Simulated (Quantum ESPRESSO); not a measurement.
## SnI2 (invented, fluorite type): deformation potentials from strained cells

What does a small strain do to the gap and valleys of SnI2 (invented, fluorite type)? The cell was relaxed beforehand at this level; its volume lies 5.0 % over that of the starting entry.

Method: DFT PBEsol, scalar-relativistic, plane waves, PseudoDojo norm-conserving pseudopotentials, in Quantum ESPRESSO 7.5.

### Step 1. The structure

It takes space group Fm-3m (No. 225, cubic). Conventional cell: a = 7.690 Å, b = 7.690 Å, c = 7.690 Å, α = 90.00°, β = 90.00°, γ = 90.00°. Nearest to Sn lie 8 I at 3.33 Å. Nearest to I lie 4 Sn at 3.33 Å. Farther neighbours and most contacts between anions are not listed.

### Step 2. Ground state

The self-consistent density of the unstrained cell, on which its band runs build.

scf.in

```
&CONTROL
  calculation = 'scf'
  prefix      = 'x'
  outdir      = './tmp'
  pseudo_dir  = './pseudo'
  tprnfor     = .true.
  tstress     = .true.
/
&SYSTEM
  ibrav       = 0
  nat         = 3
  ntyp        = 2
  ecutwfc     = 72.0
  occupations = 'fixed'
  nbnd        = 16
/
&ELECTRONS
  conv_thr         = 1.0d-12
  mixing_beta      = 0.7
  electron_maxstep = 100
/
ATOMIC_SPECIES
 Sn    118.7100  Sn.upf
 I     126.9045  I.upf
CELL_PARAMETERS angstrom
     0.000000000    3.845065202    3.845065202
     3.845065202    0.000000000    3.845065202
     3.845065202    3.845065202    0.000000000
ATOMIC_POSITIONS crystal
 Sn     0.000000000   0.000000000   0.000000000
 I      0.250000000   0.250000000   0.250000000
 I      0.750000000   0.750000000   0.750000000
K_POINTS automatic
 6 6 6 0 0 0
```

Command:

```sh
$ OMP_NUM_THREADS=1 mpirun -n 4 pw.x -nk 4 -in scf.in > scf.out
```

Output:

```text
Program PWSCF v.7.5

     This program is part of the open-source Quantum ESPRESSO suite
     for quantum simulation of materials; please cite
         "P. Giannozzi et al., J. Phys.:Condens. Matter 21 395502 (2009);
         "P. Giannozzi et al., J. Phys.:Condens. Matter 29 465901 (2017);
         "P. Giannozzi et al., J. Chem. Phys. 152 154105 (2020);
     in publications or presentations arising from this work. More details at

     Message from routine setup:
[...]
Total force =     0.000000     Total SCF correction =     0.000000

     Computing stress (Cartesian axis) and pressure

          total   stress  (Ry/bohr**3)                   (kbar)     P=        0.26
   0.00000175  -0.00000000  -0.00000000            0.26       -0.00       -0.00
  -0.00000000   0.00000175  -0.00000000           -0.00        0.26       -0.00
  -0.00000000  -0.00000000   0.00000175           -0.00       -0.00        0.26

     Writing all to output data dir ./tmp/x.save/ :
     XML data file, charge density, pseudopotentials, collected wavefunctions

   JOB DONE.
[key lines of the parts left out:]
!    total energy              =    -209.14837224 Ry
convergence has been achieved in  13 iterations
```

It took 18 s on 4 MPI ranks of Arm Neoverse V1, shared host; peak memory 0.12 GiB; 70 s of CPU time.

This step gave:

```yaml
free_energy: -2845.6086 eV
energy_per_atom: -948.5362 eV
volume_per_atom: 37.90 Å³
pressure: 0.02600 GPa
gap_on_the_ground_state_mesh: 1.348 eV
```

At this level the gap is 1.35 eV on the k-mesh of the self-consistent run, which can miss the band edges.

### Step 3. Effective masses

The curvature is taken from levels at small steps around each extremum, in 13 directions and at two step lengths.

bands.in

```
&CONTROL
  verbosity = 'high'
  calculation = 'bands'
  prefix      = 'x'
  outdir      = './tmp'
  pseudo_dir  = './pseudo'
/
&SYSTEM
  nbnd = 23
  ibrav       = 0
  nat         = 3
  ntyp        = 2
  ecutwfc     = 72.0
  occupations = 'fixed'
/
&ELECTRONS
  diago_full_acc = .true.
  diago_thr_init = 1.0d-9
  conv_thr         = 1.0d-12
  mixing_beta      = 0.7
  electron_maxstep = 100
/
ATOMIC_SPECIES
 Sn    118.7100  Sn.upf
 I     126.9045  I.upf
CELL_PARAMETERS angstrom
     0.000000000    3.845065202    3.845065202
     3.845065202    0.000000000    3.845065202
     3.845065202    3.845065202    0.000000000
ATOMIC_POSITIONS crystal
 Sn     0.000000000   0.000000000   0.000000000
 I      0.250000000   0.250000000   0.250000000
 I      0.750000000   0.750000000   0.750000000
K_POINTS crystal
 159
   0.000000000  0.223004719  0.223004719 1
   0.000000000  0.247483165  0.247483165 1
   0.024478445  0.223004719  0.247483165 1
   0.024478445  0.247483165  0.223004719 1
   0.017308875  0.240313594  0.257622469 1
  -0.017308875  0.240313594  0.223004719 1
   0.017308875  0.257622469  0.240313594 1
  -0.017308875  0.223004719  0.240313594 1
      [... 151 more points cut here ...]
```

Command:

```sh
$ OMP_NUM_THREADS=1 mpirun -n 4 pw.x -nk 4 -in bands.in > bands.out
```

Output:

```text
[banner, memory and clock lines left out]
Program PWSCF v.7.5

     Atomic positions and unit cell read from directory:
     ./tmp/x.save/

     Message from routine setup:
     using ibrav=0 with symmetry is DISCOURAGED, use correct ibrav instead

     G-vector sticks info

     bravais-lattice index     =            0
     lattice parameter (alat)  =      10.2758  a.u.
     unit-cell volume          =     767.2515 (a.u.)^3
     number of atoms/cell      =            3
     number of atomic types    =            2
     number of electrons       =        28.00
[...]
k = 0.3154 0.0346-0.0000 (  7909 PWs)   bands (ev):

[...]
7.3828  10.6226  11.3019  11.9064  13.5397  13.5745  14.3025

          k = 0.3154-0.0000 0.0346 (  7909 PWs)   bands (ev):

[...]
7.3828  10.6226  11.3019  11.9064  13.5397  13.5745  14.3025

     [... levels at further points cut ...]
          k =-0.3136-0.3935 0.3136 (  7913 PWs)   bands (ev):

   -16.3959 -16.3957 -16.3957 -16.3937 -16.3937  -7.2154  -7.1170  -1.5985
     2.0123   2.0425   2.1948   2.9498   3.0041   4.5321   7.7214   7.7507
     8.4466  10.8197  11.6317  11.8682  13.6853  13.9594  14.4340

     XML data file, pseudopotentials, collected wavefunctions
```

It took 86 s on 4 MPI ranks; peak memory 0.08 GiB; 5.7 min of CPU time.

Numbers from this step:

```yaml
gap: 1.306 eV
least_direct_gap_at_the_extrema: 1.706 eV
```

Principal masses from central differences at 0.008 and 0.03 1/Å; none where several bands meet, where no mass tensor could be fitted or where the gap at the point is too small for a parabola; 0.04 and 0.08 1/Å away from Γ, extrapolated to zero step, since the plane-wave count jumps with k. Band extrema:

```csv
band,point,k1,k2,k3,valleys in the zone,degeneracy,E - E_VBM (eV),direct gap there (eV),m1 (m_e),m2 (m_e),m3 (m_e),DOS mass of one valley (m_e),conductivity mass (m_e),non-parabolicity (1/eV)
conduction,Γ-X 0.45,0,0.223,0.223,6,1,1.306,2.243,0.253,0.253,0.758,0.365,0.325,-
valence,X,0,0.5,0.5,3,1,0,1.706,0.269,2.49,2.49,1.19,0.665,-
valence,L,0,0,0.5,4,1,-0.2293,3.161,0.569,0.569,2.37,0.916,0.762,-
```

The refined gap is 1.306 eV, 43 meV under the value on the ground-state mesh, which misses an extremum. Spin–orbit coupling is left out, and with these heavy atoms it can move the edges and change the masses.

### Step 4. Ground state of the strained cell: uniform, +1 %

Uniform scaling of the cell gives the volume potentials and the stiffness against it.

The cell differs from the one that the last finished run ended in (a 5.438 → 5.492 Å, b 5.438 → 5.492 Å, c 5.438 → 5.492 Å).

Changes to scf.in since step 2:

```diff
@@ -17,3 +17,3 @@
 &ELECTRONS
-  conv_thr         = 1.0d-12
+  conv_thr         = 1.0d-10
   mixing_beta      = 0.7
@@ -25,5 +25,5 @@
 CELL_PARAMETERS angstrom
-     0.000000000    3.845065202    3.845065202
-     3.845065202    0.000000000    3.845065202
-     3.845065202    3.845065202    0.000000000
+     0.000000000    3.883515854    3.883515854
+     3.883515854    0.000000000    3.883515854
+     3.883515854    3.883515854    0.000000000
 ATOMIC_POSITIONS crystal
@@ -33,2 +33,2 @@
 K_POINTS automatic
- 6 6 6 0 0 0
+ 4 4 4 0 0 0
```

Command:

```sh
$ OMP_NUM_THREADS=1 mpirun -n 4 pw.x -nk 4 -in scf.in > scf.out
```

Output:

```text
[banner, memory and clock lines left out]
Program PWSCF v.7.5

     Message from routine setup:
     using ibrav=0 with symmetry is DISCOURAGED, use correct ibrav instead

     G-vector sticks info

     bravais-lattice index     =            0
     lattice parameter (alat)  =      10.3786  a.u.
     unit-cell volume          =     790.4999 (a.u.)^3
     number of atoms/cell      =            3
     number of atomic types    =            2
     number of electrons       =        28.00
[...]
atom    3 type  2   force =     0.00000000    0.00000000    0.00000000

     Total force =     0.000000     Total SCF correction =     0.000000

     Computing stress (Cartesian axis) and pressure

          total   stress  (Ry/bohr**3)                   (kbar)     P=       -8.17
  -0.00005557   0.00000000   0.00000000           -8.17        0.00        0.00
   0.00000000  -0.00005557  -0.00000000            0.00       -8.17       -0.00
   0.00000000  -0.00000000  -0.00005557            0.00       -0.00       -8.17

     XML data file, charge density, pseudopotentials, collected wavefunctions
[key lines of the parts left out:]
!    total energy              =    -209.14735525 Ry
convergence has been achieved in  10 iterations
```

The job ended after 7.8 s (4 MPI ranks; peak memory 0.22 GiB).

A gap read on the k-mesh alone can miss the band edges.

### Step 5. Strained cell: uniform, +1 %

The levels at the band extrema in this cell.

bands.in

```
&CONTROL
  verbosity = 'high'
  calculation = 'bands'
  prefix      = 'x'
  outdir      = './tmp'
  pseudo_dir  = './pseudo'
/
&SYSTEM
  nbnd = 20
  ibrav       = 0
  nat         = 3
  ntyp        = 2
  ecutwfc     = 72.0
  occupations = 'fixed'
/
&ELECTRONS
  diago_full_acc = .true.
  diago_thr_init = 1.0d-9
  conv_thr         = 1.0d-10
  mixing_beta      = 0.7
  electron_maxstep = 100
/
ATOMIC_SPECIES
 Sn    118.7100  Sn.upf
 I     126.9045  I.upf
CELL_PARAMETERS angstrom
     0.000000000    3.883515854    3.883515854
     3.883515854    0.000000000    3.883515854
     3.883515854    3.883515854    0.000000000
ATOMIC_POSITIONS crystal
 Sn     0.000000000   0.000000000   0.000000000
 I      0.250000000   0.250000000   0.250000000
 I      0.750000000   0.750000000   0.750000000
K_POINTS crystal
 6
   0.000000000  0.223004719  0.223004719 1
   0.223004719  0.000000000  0.223004719 1
   0.223004719  0.223004719  0.000000000 1
   0.000000000  0.500000000  0.500000000 1
   0.500000000  0.000000000  0.500000000 1
   0.500000000  0.500000000  0.000000000 1
```

Command:

```sh
$ OMP_NUM_THREADS=1 mpirun -n 4 pw.x -nk 4 -in bands.in > bands.out
```

Output:

```text
[banner, memory and clock lines left out]
Program PWSCF v.7.5

     Atomic positions and unit cell read from directory:
     ./tmp/x.save/

     Message from routine setup:
     using ibrav=0 with symmetry is DISCOURAGED, use correct ibrav instead

     G-vector sticks info

     bravais-lattice index     =            0
     lattice parameter (alat)  =      10.3786  a.u.
     unit-cell volume          =     790.4999 (a.u.)^3
     number of atoms/cell      =            3
     number of atomic types    =            2
     number of electrons       =        28.00
[...]
7.0093  10.3274  10.9352  11.5532

          k = 0.0000-0.0000 0.3154 (  8144 PWs)   bands (ev):

[...]
7.0093  10.3274  10.9352  11.5532

          k = 0.7071 0.0000 0.0000 (  8144 PWs)   bands (ev):

[...]
8.1247   9.9886  11.3525  11.6414

     [... levels at further points cut ...]
          k = 0.0000 0.0000 0.7071 (  8144 PWs)   bands (ev):

   -16.7730 -16.7728 -16.7724 -16.7695 -16.7695  -7.5559  -7.1067  -2.4416
     0.8374   0.8374   2.8102   4.0854   4.0854   4.4527   6.1189   8.1247
     8.1247   9.9886  11.3525  11.6414

     XML data file, pseudopotentials, collected wavefunctions
```

The job ended after 3.9 s (4 MPI ranks; peak memory 0.22 GiB; 15 s of CPU time).

From the highest filled level of the list; bands 1 to 14 are filled. Levels at the listed points:

```csv
k1,k2,k3,band 12 (eV),band 13 (eV),band 14 (eV),band 15 (eV),band 16 (eV),band 17 (eV)
0,0.223,0.223,-1.412,-0.8884,-0.8884,1.336,2.557,2.557
0.223,0,0.223,-1.412,-0.8884,-0.8884,1.336,2.557,2.557
0.223,0.223,0,-1.412,-0.8884,-0.8884,1.336,2.557,2.557
0,0.5,0.5,-0.3673,-0.3673,0,1.666,3.672,3.672
0.5,0,0.5,-0.3673,-0.3673,0,1.666,3.672,3.672
0.5,0.5,0,-0.3673,-0.3673,0,1.666,3.672,3.672
```

### Step 6. Ground state of the strained cell: uniform, -1 %

The same strain reversed: the difference of the two runs gives the linear term.

The cell differs from the one that the last finished run ended in (a 5.492 → 5.383 Å, b 5.492 → 5.383 Å, c 5.492 → 5.383 Å).

Changes to scf.in since step 4:

```diff
@@ -25,5 +25,5 @@
 CELL_PARAMETERS angstrom
-     0.000000000    3.883515854    3.883515854
-     3.883515854    0.000000000    3.883515854
-     3.883515854    3.883515854    0.000000000
+     0.000000000    3.806614550    3.806614550
+     3.806614550    0.000000000    3.806614550
+     3.806614550    3.806614550    0.000000000
 ATOMIC_POSITIONS crystal
```

Command:

```sh
$ OMP_NUM_THREADS=1 mpirun -n 4 pw.x -nk 4 -in scf.in > scf.out
```

Output:

```text
[banner, memory and clock lines left out]
Program PWSCF v.7.5

     Message from routine setup:
     using ibrav=0 with symmetry is DISCOURAGED, use correct ibrav instead

     G-vector sticks info

     bravais-lattice index     =            0
     lattice parameter (alat)  =      10.1731  a.u.
     unit-cell volume          =     744.4633 (a.u.)^3
     number of atoms/cell      =            3
     number of atomic types    =            2
     number of electrons       =        28.00
[...]
atom    3 type  2   force =     0.00000000   -0.00000000   -0.00000000

     Total force =     0.000000     Total SCF correction =     0.000000

     Computing stress (Cartesian axis) and pressure

          total   stress  (Ry/bohr**3)                   (kbar)     P=       10.67
   0.00007257   0.00000000   0.00000000           10.67        0.00        0.00
   0.00000000   0.00007257   0.00000000            0.00       10.67        0.00
   0.00000000   0.00000000   0.00007257            0.00        0.00       10.67

     XML data file, charge density, pseudopotentials, collected wavefunctions
[key lines of the parts left out:]
!    total energy              =    -209.14710504 Ry
convergence has been achieved in  10 iterations
```

The job ended after 7.6 s (4 MPI ranks; peak memory 0.22 GiB).

The run ends at a pressure of 1.07 GPa.

### Step 7. Strained cell: uniform, -1 %

Changes to bands.in since step 5:

```diff
@@ -26,5 +26,5 @@
 CELL_PARAMETERS angstrom
-     0.000000000    3.883515854    3.883515854
-     3.883515854    0.000000000    3.883515854
-     3.883515854    3.883515854    0.000000000
+     0.000000000    3.806614550    3.806614550
+     3.806614550    0.000000000    3.806614550
+     3.806614550    3.806614550    0.000000000
 ATOMIC_POSITIONS crystal
```

Command:

```sh
$ OMP_NUM_THREADS=1 mpirun -n 4 pw.x -nk 4 -in bands.in > bands.out
```

Output:

```text
[banner, memory and clock lines left out]
Program PWSCF v.7.5

     Atomic positions and unit cell read from directory:
     ./tmp/x.save/

     Message from routine setup:
     using ibrav=0 with symmetry is DISCOURAGED, use correct ibrav instead

     G-vector sticks info

     bravais-lattice index     =            0
     lattice parameter (alat)  =      10.1731  a.u.
     unit-cell volume          =     744.4633 (a.u.)^3
     number of atoms/cell      =            3
     number of atomic types    =            2
     number of electrons       =        28.00
[...]
7.7460  10.8957  11.6577  12.3114

          k = 0.0000-0.0000 0.3154 (  7663 PWs)   bands (ev):

[...]
7.7460  10.8957  11.6577  12.3114

          k = 0.7071 0.0000 0.0000 (  7704 PWs)   bands (ev):

[...]
8.9952  10.6681  11.9426  12.4163

     [... levels at further points cut ...]
          k = 0.0000 0.0000 0.7071 (  7704 PWs)   bands (ev):

   -16.0218 -16.0189 -16.0180 -16.0168 -16.0168  -7.0783  -6.5456  -1.9770
     1.2084   1.2084   3.4341   4.7611   4.7611   5.1704   6.9088   8.9952
     8.9952  10.6681  11.9426  12.4163

     XML data file, pseudopotentials, collected wavefunctions
```

Elapsed: 3.7 s, on 4 MPI ranks; peak memory 0.22 GiB.

From the highest filled level of the list; bands 1 to 14 are filled. Levels at the listed points:

```csv
k1,k2,k3,band 12 (eV),band 13 (eV),band 14 (eV),band 15 (eV),band 16 (eV),band 17 (eV)
0,0.223,0.223,-1.497,-0.9911,-0.9911,1.262,2.576,2.576
0.223,0,0.223,-1.497,-0.9911,-0.9911,1.262,2.576,2.576
0.223,0.223,0,-1.497,-0.9911,-0.9911,1.262,2.576,2.576
0,0.5,0.5,-0.4093,-0.4093,0,1.738,3.825,3.825
0.5,0,0.5,-0.4093,-0.4093,0,1.738,3.825,3.825
0.5,0.5,0,-0.4093,-0.4093,0,1.738,3.825,3.825
```

### Step 8. Ground state of the strained cell: along z, +1 %

A stretch along z lowers the symmetry: it can split degenerate edges and shift valleys on the z axis against those on x and y.

The cell differs from the one that the last finished run ended in (a 5.383 → 5.465 Å, b 5.383 → 5.465 Å, c 5.383 → 5.438 Å, γ 60.0 → 59.7°).

Changes to scf.in since step 6:

```diff
@@ -25,5 +25,5 @@
 CELL_PARAMETERS angstrom
-     0.000000000    3.806614550    3.806614550
-     3.806614550    0.000000000    3.806614550
-     3.806614550    3.806614550    0.000000000
+     0.000000000    3.845065202    3.883515854
+     3.845065202    0.000000000    3.883515854
+     3.845065202    3.845065202    0.000000000
 ATOMIC_POSITIONS crystal
```

Command:

```sh
$ OMP_NUM_THREADS=1 mpirun -n 4 pw.x -nk 4 -in scf.in > scf.out
```

Output:

```text
[banner, memory and clock lines left out]
Program PWSCF v.7.5

     Message from routine setup:
     using ibrav=0 with symmetry is DISCOURAGED, use correct ibrav instead

     G-vector sticks info

     bravais-lattice index     =            0
     lattice parameter (alat)  =      10.3274  a.u.
     unit-cell volume          =     774.9240 (a.u.)^3
     number of atoms/cell      =            3
     number of atomic types    =            2
     number of electrons       =        28.00
[...]
atom    3 type  2   force =     0.00000000    0.00000000    0.00000000

     Total force =     0.000000     Total SCF correction =     0.000000

     Computing stress (Cartesian axis) and pressure

          total   stress  (Ry/bohr**3)                   (kbar)     P=       -2.47
  -0.00000579  -0.00000000   0.00000000           -0.85       -0.00        0.00
  -0.00000000  -0.00000579  -0.00000000           -0.00       -0.85       -0.00
   0.00000000   0.00000000  -0.00003882            0.00        0.00       -5.71

     XML data file, charge density, pseudopotentials, collected wavefunctions
[key lines of the parts left out:]
!    total energy              =    -209.14783256 Ry
convergence has been achieved in  10 iterations
```

The job ended after 13 s (4 MPI ranks; peak memory 0.22 GiB).

The run ends at a pressure of -0.25 GPa.

### Step 9. Strained cell: along z, +1 %

Changes to bands.in since step 7:

```diff
@@ -26,5 +26,5 @@
 CELL_PARAMETERS angstrom
-     0.000000000    3.806614550    3.806614550
-     3.806614550    0.000000000    3.806614550
-     3.806614550    3.806614550    0.000000000
+     0.000000000    3.845065202    3.883515854
+     3.845065202    0.000000000    3.883515854
+     3.845065202    3.845065202    0.000000000
 ATOMIC_POSITIONS crystal
```

Command:

```sh
$ OMP_NUM_THREADS=1 mpirun -n 4 pw.x -nk 4 -in bands.in > bands.out
```

Output:

```text
[banner, memory and clock lines left out]
Program PWSCF v.7.5

     Atomic positions and unit cell read from directory:
     ./tmp/x.save/

     Message from routine setup:
     using ibrav=0 with symmetry is DISCOURAGED, use correct ibrav instead

     G-vector sticks info

     bravais-lattice index     =            0
     lattice parameter (alat)  =      10.3274  a.u.
     unit-cell volume          =     774.9240 (a.u.)^3
     number of atoms/cell      =            3
     number of atomic types    =            2
     number of electrons       =        28.00
[...]
7.2639  10.4981  11.1968  11.8111

          k =-0.0000 0.0000 0.3138 (  7976 PWs)   bands (ev):

[...]
7.2255  10.5410  11.1175  11.7813

          k = 0.7107 0.0000 0.0000 (  8012 PWs)   bands (ev):

[...]
8.4551  10.2124  11.5463  11.9167

     [... levels at further points cut ...]
          k = 0.0000 0.0000 0.7036 (  7992 PWs)   bands (ev):

   -16.5271 -16.5257 -16.5252 -16.5224 -16.5224  -7.4200  -6.9049  -2.2956
     0.9682   0.9682   3.0574   4.3222   4.3222   4.6370   6.3928   8.3863
     8.3863  10.1963  11.5445  11.8477

     XML data file, pseudopotentials, collected wavefunctions
```

Wall time 3.8 s (4 MPI ranks); peak memory 0.22 GiB; 15 s of CPU time.

From the highest filled level of the list; bands 1 to 14 are filled. Levels at the listed points:

```csv
k1,k2,k3,band 12 (eV),band 13 (eV),band 14 (eV),band 15 (eV),band 16 (eV),band 17 (eV)
0,0.223,0.223,-1.463,-1.014,-0.905,1.28,2.552,2.553
0.223,0,0.223,-1.463,-1.014,-0.905,1.28,2.552,2.553
0.223,0.223,0,-1.473,-0.9191,-0.9191,1.305,2.515,2.515
0,0.5,0.5,-0.4653,-0.3628,0,1.655,3.674,3.744
0.5,0,0.5,-0.4653,-0.3628,0,1.655,3.674,3.744
0.5,0.5,0,-0.3885,-0.3885,-0.0736,1.682,3.676,3.676
```

(Part 1 of 2 ends here.)

[Launcher and loader lines and one remark on files are left out of these logs.]

[Logs are printed without paths, hosts, clocks, repeated set-up lines and the standing remarks that a program may print on its own settings, such as how far it seeks lower states.]

[Hosts, paths, dates, database ids (printed as entryN), source tags and the programs' standing remarks are cut or masked in the printed files.]
